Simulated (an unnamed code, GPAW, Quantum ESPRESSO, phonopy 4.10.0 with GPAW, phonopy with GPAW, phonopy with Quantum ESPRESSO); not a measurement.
# SrSc (Pm-3m): zone-centre modes from displaced atoms, part 2 of 2

Wanted: relaxed cell and Γ modes of SrSc (Pm-3m), from more than one program.

Quantum ESPRESSO 7.5; DFT LDA, scalar-relativistic, plane waves, JTH PAW pseudopotentials (first level; the others are named where they enter).

So far, highest optical zone-centre mode (no LO-TO term) (cm⁻¹): step 5 (force constants by phonopy, Quantum ESPRESSO LDA (own cell)) 161.

The structure was built from a prototype and need not be the compound's stable phase.

### Step 8. Force constants by phonopy, GPAW LDA (own cell)

Level of this step: DFT LDA, scalar-relativistic, plane waves, GPAW PAW setups (phonopy 4.10.0 with GPAW).

The input, phonons.py:

```python
import numpy as np
import phonopy

ph = phonopy.load('phonopy_disp.yaml', produce_fc=False, is_nac=False)
f = np.load('forces.npy')
ph.forces = f - f.mean(axis=1, keepdims=True)
ph.produce_force_constants()
ph.symmetrize_force_constants()
ph.run_qpoints([[0, 0, 0]])
print('THz', np.round(ph.qpoints.frequencies[0], 3))
ph.set_irreps([0, 0, 0], degeneracy_tolerance=0.05)
ph.show_irreps()
```

The run is started by

```sh
$ python phonons.py
```

What it wrote:

```text
THz [-0.    -0.    -0.     4.829  4.829  4.829]

-------------------------------
  Irreducible representations
-------------------------------
q-point: [0. 0. 0.]
Point group: m-3m
Point group at q-point: m-3m

Original rotation matrices:

     1         2         3         4         5         6
 --------  --------  --------  --------  --------  --------
  1  0  0  -1  0  0   0 -1  0   0  1  0  -1  0  0   1  0  0
  0  1  0   0 -1  0   1  0  0  -1  0  0   0 -1  0   0  1  0
  0  0  1   0  0 -1   0  0  1   0  0 -1   0  0  1   0  0 -1

     7         8         9        10        11        12
 --------  --------  --------  --------  --------  --------
  0  1  0   0 -1  0   1  0  0  -1  0  0   0 -1  0   0  1  0
 -1  0  0   1  0  0   0 -1  0   0  1  0  -1  0  0   1  0  0
  0  0  1   0  0 -1   0  0 -1   0  0  1   0  0 -1   0  0  1

    13        14        15        16        17        18
 --------  --------  --------  --------  --------  --------
 -1  0  0   1  0  0   0  1  0   0 -1  0   0  0  1   0  0 -1
  0  1  0   0 -1  0   1  0  0  -1  0  0   1  0  0  -1  0  0
  0  0 -1   0  0  1   0  0 -1   0  0  1   0  1  0   0 -1  0

    19        20        21        22        23        24
 --------  --------  --------  --------  --------  --------
  0  0  1   0  0 -1   0  0  1   0  0 -1   0  0  1   0  0 -1
  0 -1  0   0  1  0  -1  0  0   1  0  0   0  1  0   0 -1  0
  1  0  0  -1  0  0   0 -1  0   0  1  0  -1  0  0   1  0  0

    25        26        27        28        29        30
 --------  --------  --------  --------  --------  --------
  0  0 -1   0  0  1   0  0 -1   0  0  1   0  0 -1   0  0  1
  1  0  0  -1  0  0   0 -1  0   0  1  0  -1  0  0   1  0  0
  0 -1  0   0  1  0  -1  0  0   1  0  0   0  1  0   0 -1  0

    31        32        33        34        35        36
 --------  --------  --------  --------  --------  --------
  0  0 -1   0  0  1   0  1  0   0 -1  0   1  0  0  -1  0  0
[...]
37        38        39        40        41        42
 --------  --------  --------  --------  --------  --------
[...]
43        44        45        46        47        48
 --------  --------  --------  --------  --------  --------
[...]
Transformation matrix:

 1.000  0.000  0.000
 0.000  1.000  0.000
 0.000  0.000  1.000

Rotation matrices after transformation matrix:

     E         i        C4        S4       C4^2       sgh
 --------  --------  --------  --------  --------  --------
[...]
C4        S4       C4^2       sgh       C2        sgd
 --------  --------  --------  --------  --------  --------
[...]
C4^2       sgh       C2        sgd       C3        S6
 --------  --------  --------  --------  --------  --------
[...]
C2        sgd       C3        S6        C4        S4
 --------  --------  --------  --------  --------  --------
[...]
C3        S6        C2        sgd       C3        S6
 --------  --------  --------  --------  --------  --------
[...]
C4        S4        C3        S6        C4        S4
 --------  --------  --------  --------  --------  --------
[...]
0  1  0   0 -1  0   0  0  1   0  0 -1   0  0  1   0  0 -1
  1  0  0  -1  0  0   1  0  0  -1  0  0   0 -1  0   0  1  0

    C3        S6        C2        sgd       C3        S6
 --------  --------  --------  --------  --------  --------
  0 -1  0   0  1  0  -1  0  0   1  0  0   0 -1  0   0  1  0
  0  0  1   0  0 -1   0  0  1   0  0 -1   0  0 -1   0  0  1
 -1  0  0   1  0  0   0  1  0   0 -1  0   1  0  0  -1  0  0

    C2        sgd       C3        S6        C4        S4
 --------  --------  --------  --------  --------  --------
 -1  0  0   1  0  0   0  1  0   0 -1  0   1  0  0  -1  0  0
  0  0 -1   0  0  1   0  0 -1   0  0  1   0  0 -1   0  0  1
  0 -1  0   0  1  0  -1  0  0   1  0  0   0  1  0   0 -1  0

Character table:

  1 (  -0.000): T1u
    ( 3,   0.0) ( 3, 180.0) ( 1,   0.0) ( 1, 180.0) ( 1, 180.0) ( 1,   0.0)
    ( 1,   0.0) ( 1, 180.0) ( 1, 180.0) ( 1,   0.0) ( 1, 180.0) ( 1,   0.0)
    ( 1, 180.0) ( 1,   0.0) ( 1, 180.0) ( 1,   0.0) ( 0,   0.0) ( 0,   0.0)
    ( 1, 180.0) ( 1,   0.0) ( 0,   0.0) ( 0,   0.0) ( 1,   0.0) ( 1, 180.0)
    ( 0,   0.0) ( 0,   0.0) ( 1, 180.0) ( 1,   0.0) ( 0,   0.0) ( 0,   0.0)
    ( 1,   0.0) ( 1, 180.0) ( 0,   0.0) ( 0,   0.0) ( 1,   0.0) ( 1, 180.0)
    ( 0,   0.0) ( 0,   0.0) ( 1, 180.0) ( 1,   0.0) ( 0,   0.0) ( 0,   0.0)
    ( 1, 180.0) ( 1,   0.0) ( 0,   0.0) ( 0,   0.0) ( 1,   0.0) ( 1, 180.0)

  4 (   4.829): T1u
    ( 3,   0.0) ( 3, 180.0) ( 1,   0.0) ( 1, 180.0) ( 1, 180.0) ( 1,   0.0)
    ( 1,   0.0) ( 1, 180.0) ( 1, 180.0) ( 1,   0.0) ( 1, 180.0) ( 1,   0.0)
    ( 1, 180.0) ( 1,   0.0) ( 1, 180.0) ( 1,   0.0) ( 0,   0.0) ( 0,   0.0)
    ( 1, 180.0) ( 1,   0.0) ( 0,   0.0) ( 0,   0.0) ( 1,   0.0) ( 1, 180.0)
    ( 0,   0.0) ( 0,   0.0) ( 1, 180.0) ( 1,   0.0) ( 0,   0.0) ( 0,   0.0)
    ( 1,   0.0) ( 1, 180.0) ( 0,   0.0) ( 0,   0.0) ( 1,   0.0) ( 1, 180.0)
    ( 0,   0.0) ( 0,   0.0) ( 1, 180.0) ( 1,   0.0) ( 0,   0.0) ( 0,   0.0)
    ( 1, 180.0) ( 1,   0.0) ( 0,   0.0) ( 0,   0.0) ( 1,   0.0) ( 1, 180.0)
```

Worked out from the results:

| Item | Value |
| --- | --- |
| highest optical zone-centre mode (no LO-TO term) | 161.1 cm⁻¹ |
| lowest optical zone-centre mode | 161.1 cm⁻¹ |

No LO-TO term; unit eigenvectors of the mass-weighted matrix. The modes at Γ (shares of kinetic energy by element, %):

| mode | frequency (cm⁻¹) | symmetry | Sc % | Sr % |
| --- | --- | --- | --- | --- |
| 1 | 0.0 | T1u | 34 | 66 |
| 2 | 0.0 | T1u | 34 | 66 |
| 3 | 0.0 | T1u | 34 | 66 |
| 4 | 161.1 | T1u | 66 | 34 |
| 5 | 161.1 | T1u | 66 | 34 |
| 6 | 161.1 | T1u | 66 | 34 |

The highest optical mode goes from 161.4 cm⁻¹ in the first level to 161.1 cm⁻¹, in a cell 0.8 % larger.

### Step 9. Side by side: Quantum ESPRESSO LDA JTH PAW 40 (own cell) and GPAW LDA 500 (own cell)

Modes are matched by rank at each shared wavevector, so modes of unlike symmetry can be paired where their order differs.

Numbers from this step:

```
root-mean-square difference : 0.35 cm⁻¹
largest difference          : 0.35 cm⁻¹
```

Mode numbers are those of the first run; the acoustic modes at Γ are left out. Frequencies side by side, by row:

| q (reciprocal lattice) | mode | Quantum ESPRESSO LDA JTH PAW 40 (own cell) (cm⁻¹) | GPAW LDA 500 (own cell) (cm⁻¹) |
| --- | --- | --- | --- |
| 0 0 0 | 4 | 161.4 | 161.1 |
| 0 0 0 | 5 | 161.4 | 161.1 |
| 0 0 0 | 6 | 161.4 | 161.1 |

The largest difference on the solved modes is 0.35 cm⁻¹, 0.22 % of the first level's highest frequency.

### Step 10. Forces on displaced atoms, GPAW LDA dzp

Atomic orbitals (dzp) on a grid make a smaller and less complete basis than plane waves.

This step: DFT LDA, scalar-relativistic, numerical atomic orbitals (dzp), GPAW PAW setups (GPAW 26.7.0).

The input, forces.py:

```python
import os
import numpy as np
from ase.io import read, write
from gpaw import GPAW, FermiDirac
from glob import glob
from ase.parallel import parprint, world

def calculator(label):
    return GPAW(mode='lcao', basis='dzp', h=0.14, xc='LDA', kpts={'size': (10, 10, 10), 'gamma': True},
                occupations=FermiDirac(0.1), convergence={'density': 1e-7}, maxiter=200, txt=label + '.txt')

forces = []
for name in sorted(glob('POSCAR-*')):
    atoms = read(name, format='vasp')
    atoms.calc = calculator(name.replace('POSCAR', 'disp'))
    forces.append(atoms.get_forces())
    parprint(name, 'energy', round(atoms.get_potential_energy(), 6), 'eV  largest force', round(float(abs(forces[-1]).max()), 5), 'eV/A', flush=True)
if world.rank == 0:
    np.save('forces.npy', np.array(forces))
```

The input, POSCAR:

```
Sc Sr
 1.0000000000000000
     4.0071664000000009    0.0000000000000000    0.0000000000000000
     0.0000000000000000    4.0071664000000009    0.0000000000000000
     0.0000000000000000    0.0000000000000000    4.0071664000000009
 Sc  Sr 
   1   1
Direct
  0.0000000000000000  0.0000000000000000  0.0000000000000000
  0.5000000000000000  0.5000000000000000  0.5000000000000000
```

The input, displace.py:

```python
import phonopy
from phonopy.interface.calculator import read_crystal_structure, write_supercells_with_displacements

cell, info = read_crystal_structure('POSCAR', interface_mode='vasp')
ph = phonopy.Phonopy(cell, supercell_matrix=[1, 1, 1], primitive_matrix='P')
ph.generate_displacements(distance=0.03)
write_supercells_with_displacements('vasp', ph.supercell, ph.supercells_with_displacements)
ph.save('phonopy_disp.yaml')
print(len(ph.supercells_with_displacements), 'displaced supercells of', len(ph.supercell), 'atoms')
```

The run is started by

```sh
$ python displace.py
$ mpirun -n 4 gpaw python forces.py
```

What it wrote:

```text
POSCAR-001 energy -5.994842 eV  largest force 0.09106 eV/A
POSCAR-002 energy -5.994772 eV  largest force 0.09436 eV/A
```

Numbers from this step:

- net force left over, by displaced cell: 0.00146, 0.00477 eV/Å

The largest force component is 0.094 eV/Å.

### Step 11. From forces to phonons, GPAW LDA dzp

phonons.py is that of step 8.

The run is started by

```sh
$ python phonons.py
```

What it wrote:

```text
THz [-0.    -0.    -0.     4.999  4.999  4.999]

-------------------------------
  Irreducible representations
-------------------------------
q-point: [0. 0. 0.]
Point group: m-3m
Point group at q-point: m-3m

Original rotation matrices:

     1         2         3         4         5         6
 --------  --------  --------  --------  --------  --------
  1  0  0  -1  0  0   0 -1  0   0  1  0  -1  0  0   1  0  0
  0  1  0   0 -1  0   1  0  0  -1  0  0   0 -1  0   0  1  0
  0  0  1   0  0 -1   0  0  1   0  0 -1   0  0  1   0  0 -1

     7         8         9        10        11        12
 --------  --------  --------  --------  --------  --------
[...]
13        14        15        16        17        18
 --------  --------  --------  --------  --------  --------
[...]
37        38        39        40        41        42
[...]
43        44        45        46        47        48
[...]
Transformation matrix:

 1.000  0.000  0.000
 0.000  1.000  0.000
 0.000  0.000  1.000

[...]
C4        S4       C4^2       sgh       C2        sgd
[...]
C4^2       sgh       C2        sgd       C3        S6
[...]
C2        sgd       C3        S6        C4        S4
[...]
C3        S6        C2        sgd       C3        S6
[...]
C4        S4        C3        S6        C4        S4
[...]
C3        S6        C2        sgd       C3        S6
 --------  --------  --------  --------  --------  --------
[...]
C2        sgd       C3        S6        C4        S4
 --------  --------  --------  --------  --------  --------
[...]
0  0 -1   0  0  1   0  0 -1   0  0  1   0  0 -1   0  0  1
  0 -1  0   0  1  0  -1  0  0   1  0  0   0  1  0   0 -1  0

Character table:

  1 (  -0.000): T1u
    ( 3,   0.0) ( 3, 180.0) ( 1,   0.0) ( 1, 180.0) ( 1, 180.0) ( 1,   0.0)
    ( 1,   0.0) ( 1, 180.0) ( 1, 180.0) ( 1,   0.0) ( 1, 180.0) ( 1,   0.0)
    ( 1, 180.0) ( 1,   0.0) ( 1, 180.0) ( 1,   0.0) ( 0,   0.0) ( 0,   0.0)
[...]
4 (   4.999): T1u
[...]
( 0,   0.0) ( 0,   0.0) ( 1, 180.0) ( 1,   0.0) ( 0,   0.0) ( 0,   0.0)
    ( 1, 180.0) ( 1,   0.0) ( 0,   0.0) ( 0,   0.0) ( 1,   0.0) ( 1, 180.0)
```

Numbers from this step:

```yaml
highest_optical_zone_centre_mode_no_lo_to_term: 166.8 cm⁻¹
lowest_optical_zone_centre_mode: 166.8 cm⁻¹
```

No LO-TO term; unit eigenvectors of the mass-weighted matrix. Modes at Γ, with each element's share of the kinetic energy:

| mode | frequency (cm⁻¹) | symmetry | Sc % | Sr % |
| --- | --- | --- | --- | --- |
| 1 | 0.0 | T1u | 34 | 66 |
| 2 | 0.0 | T1u | 34 | 66 |
| 3 | 0.0 | T1u | 34 | 66 |
| 4 | 166.8 | T1u | 66 | 34 |
| 5 | 166.8 | T1u | 66 | 34 |
| 6 | 166.8 | T1u | 66 | 34 |

The highest optical mode goes from 161 cm⁻¹ in the first level to 167 cm⁻¹ in the same cell.

### Step 12. Side by side: Quantum ESPRESSO LDA JTH PAW 40 (own cell) and GPAW LDA dzp

Numbers from this step:

```yaml
root_mean_square_difference: 5.32 cm⁻¹
largest_difference: 5.32 cm⁻¹
```

Optical modes, paired by symmetry label. Frequencies side by side, by row:

| q (reciprocal lattice) | mode | Quantum ESPRESSO LDA JTH PAW 40 (own cell) (cm⁻¹) | GPAW LDA dzp (cm⁻¹) |
| --- | --- | --- | --- |
| 0 0 0 | 4 | 161.4 | 166.8 |
| 0 0 0 | 5 | 161.4 | 166.8 |
| 0 0 0 | 6 | 161.4 | 166.8 |

The largest difference on the solved modes is 5.3 cm⁻¹, 3.3 % of the first level's highest frequency, on a mode that goes from 161 to 167 cm⁻¹.

### Step 13. The ladder

Results are set side by side.

Optical modes at the zone centre, no LO-TO term. Levels:

| level | volume (Å³/atom) | highest (cm⁻¹) | median (cm⁻¹) | lowest optical (cm⁻¹) | imaginary modes |
| --- | --- | --- | --- | --- | --- |
| Quantum ESPRESSO LDA JTH PAW 40 (own cell) | 32.17 | 161.4 | 161.4 | 161.4 | 0 |
| GPAW LDA 500 (own cell) | 32.43 | 161.1 | 161.1 | 161.1 | 0 |
| GPAW LDA dzp | 32.17 | 166.8 | 166.8 | 166.8 | 0 |

The highest mode spans 161.1 to 166.8 cm⁻¹ over the rows.

### Step 14. Outcome

```yaml
space_group_after_relaxation: Pm-3m
highest_and_lowest_optical_mode_quantum_espresso_lda_jth_paw_40_own_cell: 161 and 161 cm⁻¹
highest_and_lowest_optical_mode_gpaw_lda_500_own_cell: 161 and 161 cm⁻¹
highest_and_lowest_optical_mode_gpaw_lda_dzp: 167 and 167 cm⁻¹
highest_optical_zone_centre_mode_no_lo_to_term_first_level: 161.4 cm⁻¹
```

**Reading.** With Quantum ESPRESSO LDA the optical modes of SrSc at the zone centre lie at 161 cm⁻¹, so it is stable at Γ. In the first level's cell, GPAW LDA dzp misses Quantum ESPRESSO LDA JTH PAW 40 by 3.3 % of its highest frequency (root mean square). Each in its own relaxed cell, GPAW LDA 500 misses Quantum ESPRESSO LDA JTH PAW 40 by 0.22 % of its highest frequency (root mean square). GPAW LDA 500 (own cell) and GPAW LDA dzp stand 3.5 % apart by the same measure. Where modes are paired by rank, a crossing of modes can hide larger changes than these shares show. No row of the table has an imaginary mode at the zone centre; other wavevectors were not solved. These are harmonic frequencies at zero temperature: anharmonic shifts and linewidths and thermal expansion are left out. In a metal the frequencies hang on the k mesh and the smearing, most of all near Kohn anomalies. The runs are without spin polarisation, although the cell has an odd electron count or an open d or f shell, so a magnetic state was not tested. The unnamed code's run uses PAW files made for PBE under another functional. The structure is a hypothetical one, built on a prototype. The electrons are smeared by 0.1 eV in the forces, which acts like an electron temperature; in a metal or semimetal, modes can move by several per cent with it and with the k mesh.

[Host names and launcher messages were left out of these logs when they were recorded.]

[Logs are printed without paths, hosts, clocks, repeated set-up lines and the standing remarks that a program may print on its own settings, such as how far it seeks lower states.]

[Hosts, paths, dates, database ids (printed as entryN), source tags and the programs' standing remarks are cut or masked in the printed files.]
